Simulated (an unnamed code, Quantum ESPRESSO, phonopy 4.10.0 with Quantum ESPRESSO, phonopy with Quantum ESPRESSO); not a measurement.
## KBaI3 (Pm-3m): zone-centre modes from displaced atoms

Is this structure of KBaI3 (Pm-3m) stable at the zone centre?

Program: Quantum ESPRESSO 7.5. Level of theory: DFT LDA, plane waves, GBRV ultrasoft pseudopotentials (first level). Results are calculated unless marked as measured.

The structure was built from a prototype and need not be the compound's stable phase.

**1. Starting point**

It takes space group Pm-3m (No. 221, cubic). The conventional cell has a = 6.958 Å, b = 6.958 Å, c = 6.958 Å, α = 90.00°, β = 90.00°, γ = 90.00°. Ba has 6 I at 3.48 Å nearest. Nearest to I lie 2 Ba at 3.48 Å. Farther neighbours and most contacts between anions are not listed.

**2. A probe with smearing**

A cheap run with smearing and empty bands tells whether the crystal has a gap, which sets the smearing width and the k meshes later on.

This step: DFT LDA, scalar-relativistic, plane waves, PAW (unnamed code).

input.yaml reads:

```yaml
crystal:
  lattice:
    - [6.958, 0.0, 0.0]
    - [0.0, 6.958, 0.0]
    - [0.0, 0.0, 6.958]
  atoms:
    - { symbol: K, position: [0.0, 0.0, 0.0] }
    - { symbol: Ba, position: [0.5, 0.5, 0.5] }
    - { symbol: I, position: [0.5, 0.5, 0.0] }
    - { symbol: I, position: [0.5, 0.0, 0.5] }
    - { symbol: I, position: [0.0, 0.5, 0.5] }
kpoints:
  mp_grid: { grid: [4, 4, 4] }
hamiltonian:
  xc: lda
scf:
  occupations: { method: gaussian, width: 0.1 }
output:
  forces: true
  stress: true
  eigenvalues: true
```

Launch:

```
> dft run input.yaml --threads 2 --pin off --max-ram 5120MiB --backend cpu --events-out ev --progress --plain --runs-dir out
```

Numbers of over 12 decimals in the logs are rounded to 6 here.

Output:

```text
Engine: dft, aarch64-unknown-linux-gnu
Pseudopotentials: kind: paw
Pseudopotential: K, paw, valence charge 9, recommended cutoff 420 eV (normal), K.paw
Pseudopotential: Ba, paw, valence charge 10, recommended cutoff 420 eV (normal), Ba.paw
Pseudopotential: I, paw, valence charge 17, recommended cutoff 420 eV (normal), I.paw
Functional definition: SPW92
  exchange = slater_x
  correlation = pw_c
Crystal: 5 atoms, lattice volume = 336.863 Å³
Basis set: ecut = 420 eV, 6619 PW (Γ)
Bands: 42, of which v1, the nominal top of the filled ones, is band 35 counted from 1 (34 counted from 0)
Symmetry: 48 space group operations
Space group: Pm-3m (ITA 221), of the structure as read, at distance tolerance 7.0e-5 Å
k-points: 10 of 64
Non-local potential: K, projectors of the file, l = 0: 3, l = 1: 2, l = 2: 2
Non-local potential: Ba, projectors of the file, l = 0: 3, l = 1: 2, l = 2: 2, l = 3: 2
[...]
--- Forces (eV/Å), atoms counted from 1 ---
  atom   1  K     -0.00000000     0.00000000     0.00000000
  atom   2  Ba     0.00000000    -0.00000000     0.00000000
  atom   3  I      0.00000000    -0.00000000     0.00000000
  atom   4  I      0.00000000    -0.00000000     0.00000000
  atom   5  I      0.00000000    -0.00000000     0.00000000
  max |Σ_I F_I| component: 2.34e-28 eV/Å
--- Stress (GPa, compression-positive) ---
       -1.854013       0.000000       0.000000
        0.000000      -1.854013       0.000000
       -0.000000       0.000000      -1.854013
  P = ⅓ Tr σ = -1.8540 GPa (-18.540 kbar)
--- Band table (eV; the first three rows and the last of 10) ---
  k-point 0: bands = [... 31 lower, 0.2586, 0.3682, 0.3682, 0.3682, 3.3994, 4.4706, 4.4706, 4.4706, ... 2 higher]
  k-point 1: bands = [... 31 lower, 0.1768, 0.2272, 0.3394, 0.3394, 3.7837, 4.5100, 4.8219, 4.8219, ... 2 higher]
  k-point 2: bands = [... 31 lower, 0.0493, 0.1968, 0.3307, 0.3307, 4.4841, 4.5527, 4.7541, 5.2843, ... 2 higher]
  k-point 9: bands = [... 31 lower, -0.4346, 0.5911, 0.5911, 0.5911, 4.2082, 5.7686, 5.7686, 5.7686, ... 2 higher]
[key lines of the parts left out:]
SCF converged after 7 iterations
Free energy (F): -29350.230616 eV
Fermi energy:    1.998664 eV
```

Wall time 7.8 s (2 threads of Arm Neoverse N1, shared host); peak memory 0.56 GiB.

Worked out from the results:

```
pressure          : -1.854 GPa
gap on the k-mesh : 2.808 eV
volume per atom   : 67.37 Å³
```

A gap of 2.8 eV opens on this mesh, so the crystal is taken as an insulator; the start stands at -1.9 GPa.

**3. Relaxing the cell, Quantum ESPRESSO LDA**

A level has its own equilibrium cell, which is sought here. Plane waves with GBRV ultrasoft potentials: the basis doesn't move with the atoms and converges with the cutoff.

This step: DFT LDA, plane waves, GBRV ultrasoft pseudopotentials (Quantum ESPRESSO 7.5).

relax.py reads:

```python
import os
import numpy as np
from ase.io import read, write
from ase.calculators.espresso import Espresso, EspressoProfile
from ase.constraints import FixSymmetry
from ase.optimize import BFGS
from ase.filters import FrechetCellFilter

def calculator(label):
    return Espresso(profile=EspressoProfile(command='mpirun -n 2 pw.x -nk 2', pseudo_dir=os.path.abspath('pseudo')), directory=label,
                    pseudopotentials={'K': 'K.upf', 'Ba': 'Ba.upf', 'I': 'I.upf'}, kpts=(4, 4, 4),
                    input_data=dict(ecutwfc=40.0, ecutrho=240.0, occupations='smearing', smearing='gaussian', degauss=0.002, conv_thr=1e-10,
                                    mixing_beta=0.7, electron_maxstep=200, tprnfor=True, tstress=True))

atoms = read('POSCAR')
atoms.set_constraint(FixSymmetry(atoms, symprec=1e-3))
atoms.calc = calculator('relax')
opt = BFGS(FrechetCellFilter(atoms), trajectory='relax.traj')
if not opt.run(fmax=0.002, steps=80):
    raise RuntimeError('relaxation not converged')
print('cell', atoms.cell.cellpar().round(4), 'volume per atom', round(atoms.get_volume() / len(atoms), 4))
```

POSCAR reads:

```
K  Ba I 
 1.0000000000000000
     6.9580000000000002    0.0000000000000000    0.0000000000000000
     0.0000000000000000    6.9580000000000002    0.0000000000000000
     0.0000000000000000    0.0000000000000000    6.9580000000000002
 K   Ba  I  
   1   1   3
Direct
  0.0000000000000000  0.0000000000000000  0.0000000000000000
  0.5000000000000000  0.5000000000000000  0.5000000000000000
  0.5000000000000000  0.5000000000000000  0.0000000000000000
  0.5000000000000000  0.0000000000000000  0.5000000000000000
  0.0000000000000000  0.5000000000000000  0.5000000000000000
```

Launch:

```
> python relax.py
```

Output:

```text
[clock times left out]
Step          Energy          fmax
BFGS:    0    -4379.525816        0.822225
BFGS:    1    -4379.552735        0.801648
BFGS:    2    -4379.879101        0.376664
BFGS:    3    -4379.915776        0.148905
BFGS:    4    -4379.934339        0.016457
BFGS:    5    -4379.933831        0.000403
cell [ 6.4957  6.4957  6.4957 90.     90.     90.    ] volume per atom 54.8153
```

Relaxation path:

| step | energy less that of the first step (eV) | volume (Å³) |
| --- | --- | --- |
| 1 | 0.0000 | 336.86 |
| 2 | -0.0269 | 334.50 |
| 3 | -0.3533 | 296.67 |
| 4 | -0.3900 | 266.74 |
| 5 | -0.4085 | 274.90 |
| 6 | -0.4080 | 274.08 |

| conventional cell, symmetrised | before | after | change |
| --- | --- | --- | --- |
| a (Å) | 6.958 | 6.496 | -6.6 % |
| b (Å) | 6.958 | 6.496 | -6.6 % |
| c (Å) | 6.958 | 6.496 | -6.6 % |
| volume (Å³/atom) | 67.37 | 54.82 | -18.6 % |

Final coordinates:

```
K Ba I
1.0
     6.49567    0.00000    0.00000
     0.00000    6.49567    0.00000
     0.00000    0.00000    6.49567
K Ba I
1 1 3
Direct
  0.00000 0.00000 0.00000
  0.50000 0.50000 0.50000
  0.50000 0.50000 0.00000
  0.50000 0.00000 0.50000
  0.00000 0.50000 0.50000
```

Numbers from this step:

| Property | Result |
| --- | --- |
| volume per atom | 54.82 Å³ |

The free energy falls by 81.6 meV an atom, and the optimiser's largest gradient, the cell's included, ends at 4.0e-4 eV/Å.

**4. Displaced cells, Quantum ESPRESSO LDA (own cell)**

At the zone centre all cells move alike, so single atoms of the unit cell are moved, by 0.02 Å along the few directions that symmetry leaves unlike.

forces.py reads:

```python
import os
import numpy as np
from ase.io import read, write
from ase.calculators.espresso import Espresso, EspressoProfile
from glob import glob

def calculator(label):
    return Espresso(profile=EspressoProfile(command='mpirun -n 2 pw.x -nk 2', pseudo_dir=os.path.abspath('pseudo')), directory=label,
                    pseudopotentials={'K': 'K.upf', 'Ba': 'Ba.upf', 'I': 'I.upf'}, kpts=(4, 4, 4),
                    input_data=dict(ecutwfc=40.0, ecutrho=240.0, occupations='smearing', smearing='gaussian', degauss=0.002, conv_thr=1e-10,
                                    mixing_beta=0.7, electron_maxstep=200, tprnfor=True, tstress=False))

forces = []
for name in sorted(glob('POSCAR-*')):
    atoms = read(name, format='vasp')
    atoms.calc = calculator(name.replace('POSCAR', 'disp'))
    forces.append(atoms.get_forces())
    print(name, 'energy', round(atoms.get_potential_energy(), 6), 'eV  largest force', round(float(abs(forces[-1]).max()), 5), 'eV/A', flush=True)
np.save('forces.npy', np.array(forces))
```

POSCAR reads:

```
K  Ba I 
 1.0000000000000000
     6.4956683000000002    0.0000000000000000    0.0000000000000000
     0.0000000000000000    6.4956683000000002    0.0000000000000000
     0.0000000000000000    0.0000000000000000    6.4956683000000002
 K   Ba  I  
   1   1   3
Direct
  0.0000000000000000  0.0000000000000000  0.0000000000000000
  0.5000000000000000  0.5000000000000000  0.5000000000000000
  0.5000000000000000  0.5000000000000000  0.0000000000000000
  0.5000000000000000  0.0000000000000000  0.5000000000000000
  0.0000000000000000  0.5000000000000000  0.5000000000000000
```

displace.py reads:

```python
import phonopy
from phonopy.interface.calculator import read_crystal_structure, write_supercells_with_displacements

cell, info = read_crystal_structure('POSCAR', interface_mode='vasp')
ph = phonopy.Phonopy(cell, supercell_matrix=[1, 1, 1], primitive_matrix='P')
ph.generate_displacements(distance=0.02)
write_supercells_with_displacements('vasp', ph.supercell, ph.supercells_with_displacements)
ph.save('phonopy_disp.yaml')
print(len(ph.supercells_with_displacements), 'displaced supercells of', len(ph.supercell), 'atoms')
```

Launch:

```
> python displace.py
> python forces.py
```

Output:

```text
POSCAR-001 energy -4379.933879 eV  largest force 0.0077 eV/A
POSCAR-002 energy -4379.932821 eV  largest force 0.0985 eV/A
POSCAR-003 energy -4379.93331 eV  largest force 0.07808 eV/A
```

The largest force components lie between 0.0077 and 0.099 eV/Å.

**5. From forces to phonons, Quantum ESPRESSO LDA (own cell)**

Forces over shifts give the constants, symmetry fills in the rest, and the drift of the forces is removed so that the acoustic modes vanish at Γ.

phonons.py reads:

```python
import numpy as np
import phonopy

ph = phonopy.load('phonopy_disp.yaml', produce_fc=False, is_nac=False)
f = np.load('forces.npy')
ph.forces = f - f.mean(axis=1, keepdims=True)
ph.produce_force_constants()
ph.symmetrize_force_constants()
ph.run_qpoints([[0, 0, 0]])
print('THz', np.round(ph.qpoints.frequencies[0], 3))
ph.set_irreps([0, 0, 0], degeneracy_tolerance=0.05)
ph.show_irreps()
```

Launch:

```
> python phonons.py
```

Output:

```text
THz [-1.747 -1.747 -1.747 -0.831 -0.831 -0.831 -0.     0.     0.     0.662
  0.662  0.662  4.316  4.316  4.316]

-------------------------------
  Irreducible representations
-------------------------------
q-point: [0. 0. 0.]
Point group: m-3m
Point group at q-point: m-3m

Original rotation matrices:

     1         2         3         4         5         6
 --------  --------  --------  --------  --------  --------
  1  0  0  -1  0  0   0 -1  0   0  1  0  -1  0  0   1  0  0
  0  1  0   0 -1  0   1  0  0  -1  0  0   0 -1  0   0  1  0
  0  0  1   0  0 -1   0  0  1   0  0 -1   0  0  1   0  0 -1

     7         8         9        10        11        12
 --------  --------  --------  --------  --------  --------
  0  1  0   0 -1  0   1  0  0  -1  0  0   0 -1  0   0  1  0
 -1  0  0   1  0  0   0 -1  0   0  1  0  -1  0  0   1  0  0
  0  0  1   0  0 -1   0  0 -1   0  0  1   0  0 -1   0  0  1

    13        14        15        16        17        18
 --------  --------  --------  --------  --------  --------
 -1  0  0   1  0  0   0  1  0   0 -1  0   0  0  1   0  0 -1
  0  1  0   0 -1  0   1  0  0  -1  0  0   1  0  0  -1  0  0
  0  0 -1   0  0  1   0  0 -1   0  0  1   0  1  0   0 -1  0

    19        20        21        22        23        24
 --------  --------  --------  --------  --------  --------
  0  0  1   0  0 -1   0  0  1   0  0 -1   0  0  1   0  0 -1
  0 -1  0   0  1  0  -1  0  0   1  0  0   0  1  0   0 -1  0
  1  0  0  -1  0  0   0 -1  0   0  1  0  -1  0  0   1  0  0

    25        26        27        28        29        30
 --------  --------  --------  --------  --------  --------
  0  0 -1   0  0  1   0  0 -1   0  0  1   0  0 -1   0  0  1
  1  0  0  -1  0  0   0 -1  0   0  1  0  -1  0  0   1  0  0
  0 -1  0   0  1  0  -1  0  0   1  0  0   0  1  0   0 -1  0

    31        32        33        34        35        36
 --------  --------  --------  --------  --------  --------
  0  0 -1   0  0  1   0  1  0   0 -1  0   1  0  0  -1  0  0
[...]
37        38        39        40        41        42
 --------  --------  --------  --------  --------  --------
[...]
43        44        45        46        47        48
 --------  --------  --------  --------  --------  --------
[...]
Transformation matrix:

 1.000  0.000  0.000
 0.000  1.000  0.000
 0.000  0.000  1.000

Rotation matrices after transformation matrix:

     E         i        C4        S4       C4^2       sgh
 --------  --------  --------  --------  --------  --------
[...]
C4        S4       C4^2       sgh       C2        sgd
 --------  --------  --------  --------  --------  --------
[...]
C4^2       sgh       C2        sgd       C3        S6
 --------  --------  --------  --------  --------  --------
[...]
C2        sgd       C3        S6        C4        S4
 --------  --------  --------  --------  --------  --------
[...]
C3        S6        C2        sgd       C3        S6
 --------  --------  --------  --------  --------  --------
[...]
C4        S4        C3        S6        C4        S4
 --------  --------  --------  --------  --------  --------
[...]
0  1  0   0 -1  0   0  0  1   0  0 -1   0  0  1   0  0 -1
  1  0  0  -1  0  0   1  0  0  -1  0  0   0 -1  0   0  1  0

    C3        S6        C2        sgd       C3        S6
 --------  --------  --------  --------  --------  --------
  0 -1  0   0  1  0  -1  0  0   1  0  0   0 -1  0   0  1  0
  0  0  1   0  0 -1   0  0  1   0  0 -1   0  0 -1   0  0  1
 -1  0  0   1  0  0   0  1  0   0 -1  0   1  0  0  -1  0  0

    C2        sgd       C3        S6        C4        S4
 --------  --------  --------  --------  --------  --------
 -1  0  0   1  0  0   0  1  0   0 -1  0   1  0  0  -1  0  0
  0  0 -1   0  0  1   0  0 -1   0  0  1   0  0 -1   0  0  1
  0 -1  0   0  1  0  -1  0  0   1  0  0   0  1  0   0 -1  0

Character table:

  1 (  -1.747): T1u
    ( 3,   0.0) ( 3, 180.0) ( 1,   0.0) ( 1, 180.0) ( 1, 180.0) ( 1,   0.0)
    ( 1,   0.0) ( 1, 180.0) ( 1, 180.0) ( 1,   0.0) ( 1, 180.0) ( 1,   0.0)
    ( 1, 180.0) ( 1,   0.0) ( 1, 180.0) ( 1,   0.0) ( 0,   0.0) ( 0,   0.0)
    ( 1, 180.0) ( 1,   0.0) ( 0,   0.0) ( 0,   0.0) ( 1,   0.0) ( 1, 180.0)
    ( 0,   0.0) ( 0,   0.0) ( 1, 180.0) ( 1,   0.0) ( 0,   0.0) ( 0,   0.0)
    ( 1,   0.0) ( 1, 180.0) ( 0,   0.0) ( 0,   0.0) ( 1,   0.0) ( 1, 180.0)
    ( 0,   0.0) ( 0,   0.0) ( 1, 180.0) ( 1,   0.0) ( 0,   0.0) ( 0,   0.0)
    ( 1, 180.0) ( 1,   0.0) ( 0,   0.0) ( 0,   0.0) ( 1,   0.0) ( 1, 180.0)

  4 (  -0.831): T2u
    ( 3,   0.0) ( 3, 180.0) ( 1, 180.0) ( 1,   0.0) ( 1, 180.0) ( 1,   0.0)
    ( 1, 180.0) ( 1,   0.0) ( 1, 180.0) ( 1,   0.0) ( 1,   0.0) ( 1, 180.0)
    ( 1, 180.0) ( 1,   0.0) ( 1,   0.0) ( 1, 180.0) ( 0,   0.0) ( 0,   0.0)
    ( 1,   0.0) ( 1, 180.0) ( 0,   0.0) ( 0,   0.0) ( 1, 180.0) ( 1,   0.0)
    ( 0,   0.0) ( 0,   0.0) ( 1,   0.0) ( 1, 180.0) ( 0,   0.0) ( 0,   0.0)
    ( 1, 180.0) ( 1,   0.0) ( 0,   0.0) ( 0,   0.0) ( 1, 180.0) ( 1,   0.0)
    ( 0,   0.0) ( 0,   0.0) ( 1,   0.0) ( 1, 180.0) ( 0,   0.0) ( 0,   0.0)
    ( 1,   0.0) ( 1, 180.0) ( 0,   0.0) ( 0,   0.0) ( 1, 180.0) ( 1,   0.0)

  7 (  -0.000): T1u
[...]
10 (   0.662): T1u
[...]
13 (   4.316): T1u
    ( 3,   0.0) ( 3, 180.0) ( 1,   0.0) ( 1, 180.0) ( 1, 180.0) ( 1,   0.0)
    ( 1,   0.0) ( 1, 180.0) ( 1, 180.0) ( 1,   0.0) ( 1, 180.0) ( 1,   0.0)
    ( 1, 180.0) ( 1,   0.0) ( 1, 180.0) ( 1,   0.0) ( 0,   0.0) ( 0,   0.0)
    ( 1, 180.0) ( 1,   0.0) ( 0,   0.0) ( 0,   0.0) ( 1,   0.0) ( 1, 180.0)
    ( 0,   0.0) ( 0,   0.0) ( 1, 180.0) ( 1,   0.0) ( 0,   0.0) ( 0,   0.0)
    ( 1,   0.0) ( 1, 180.0) ( 0,   0.0) ( 0,   0.0) ( 1,   0.0) ( 1, 180.0)
    ( 0,   0.0) ( 0,   0.0) ( 1, 180.0) ( 1,   0.0) ( 0,   0.0) ( 0,   0.0)
    ( 1, 180.0) ( 1,   0.0) ( 0,   0.0) ( 0,   0.0) ( 1,   0.0) ( 1, 180.0)
```

Numbers from this step:

- highest optical zone-centre mode (no LO-TO term): 144.0 cm⁻¹
- lowest optical zone-centre mode: -58.26 cm⁻¹

No LO-TO term; unit eigenvectors of the mass-weighted matrix. The modes at Γ (shares of kinetic energy by element, %) (negative means imaginary):

| mode | frequency (cm⁻¹) | symmetry | K % | Ba % | I % |
| --- | --- | --- | --- | --- | --- |
| 1 | -58.3 | T1u | 80 | 1 | 19 |
| 2 | -58.3 | T1u | 80 | 1 | 19 |
| 3 | -58.3 | T1u | 80 | 1 | 19 |
| 4 | -27.7 | T2u | 0 | 0 | 100 |
| 5 | -27.7 | T2u | 0 | 0 | 100 |
| 6 | -27.7 | T2u | 0 | 0 | 100 |
| 7 | 0.0 | T1u | 7 | 25 | 68 |
| 8 | 0.0 | T1u | 7 | 25 | 68 |
| 9 | 0.0 | T1u | 7 | 25 | 68 |
| 10 | 22.1 | T1u | 13 | 32 | 56 |
| 11 | 22.1 | T1u | 13 | 32 | 56 |
| 12 | 22.1 | T1u | 13 | 32 | 56 |
| 13 | 144.0 | T1u | 0 | 43 | 57 |
| 14 | 144.0 | T1u | 0 | 43 | 57 |
| 15 | 144.0 | T1u | 0 | 43 | 57 |

Displacements in mode 1 (-58.3 cm⁻¹), the largest set to 1:
```
K1   0.01 -0.29  1.00
Ba2  0.00 -0.01  0.04
I3   0.00  0.06  0.03
I4   0.00 -0.01 -0.19
I5   0.00  0.06 -0.19
```

Displacements in mode 13 (144.0 cm⁻¹), the largest set to 1:
```
K1   0.00  0.00 -0.02
Ba2  0.00  0.12 -0.84
I3   0.00  0.01  1.00
I4   0.00 -0.14 -0.04
I5   0.00  0.01 -0.04
```

The lowest optical mode at Γ is imaginary, 58i cm⁻¹.

**6. Outcome**

```
space group after relaxation                                   : Pm-3m
highest optical zone-centre mode (no LO-TO term) (first level) : 144.0 cm⁻¹
```

**Reading.** With Quantum ESPRESSO LDA the optical modes of KBaI3 at the zone centre run from 58i to 144 cm⁻¹, so the structure is a saddle point at this level. Without the LO-TO term the highest polar mode is the transverse one. Run on this crystal but set aside and not shown: CP2K LDA DZVP-MOLOPT-SR-GTH (Gaussian sets with semicore s-block shells gave wrong forces in tests; it missed the first level by 1.9 % in the root mean square); GPAW LDA szp(dzp) (a grid too coarse for forces; it missed the first level by 16 % in the root mean square). No LO-TO term was added to the displaced-cell results, so polar modes near Γ lack their splitting. These are harmonic frequencies at zero temperature: anharmonic shifts and linewidths and thermal expansion are left out. Spin-orbit coupling is left out, which can matter for the heavy elements here. The structure is a hypothetical one, built on a prototype.

[Host names and launcher messages were left out of these logs when they were recorded.]

[Logs are printed without paths, hosts, clocks, repeated set-up lines and the standing remarks that a program may print on its own settings, such as how far it seeks lower states.]

[Hosts, paths, dates, database ids (printed as entryN), source tags and the programs' standing remarks are cut or masked in the printed files.]
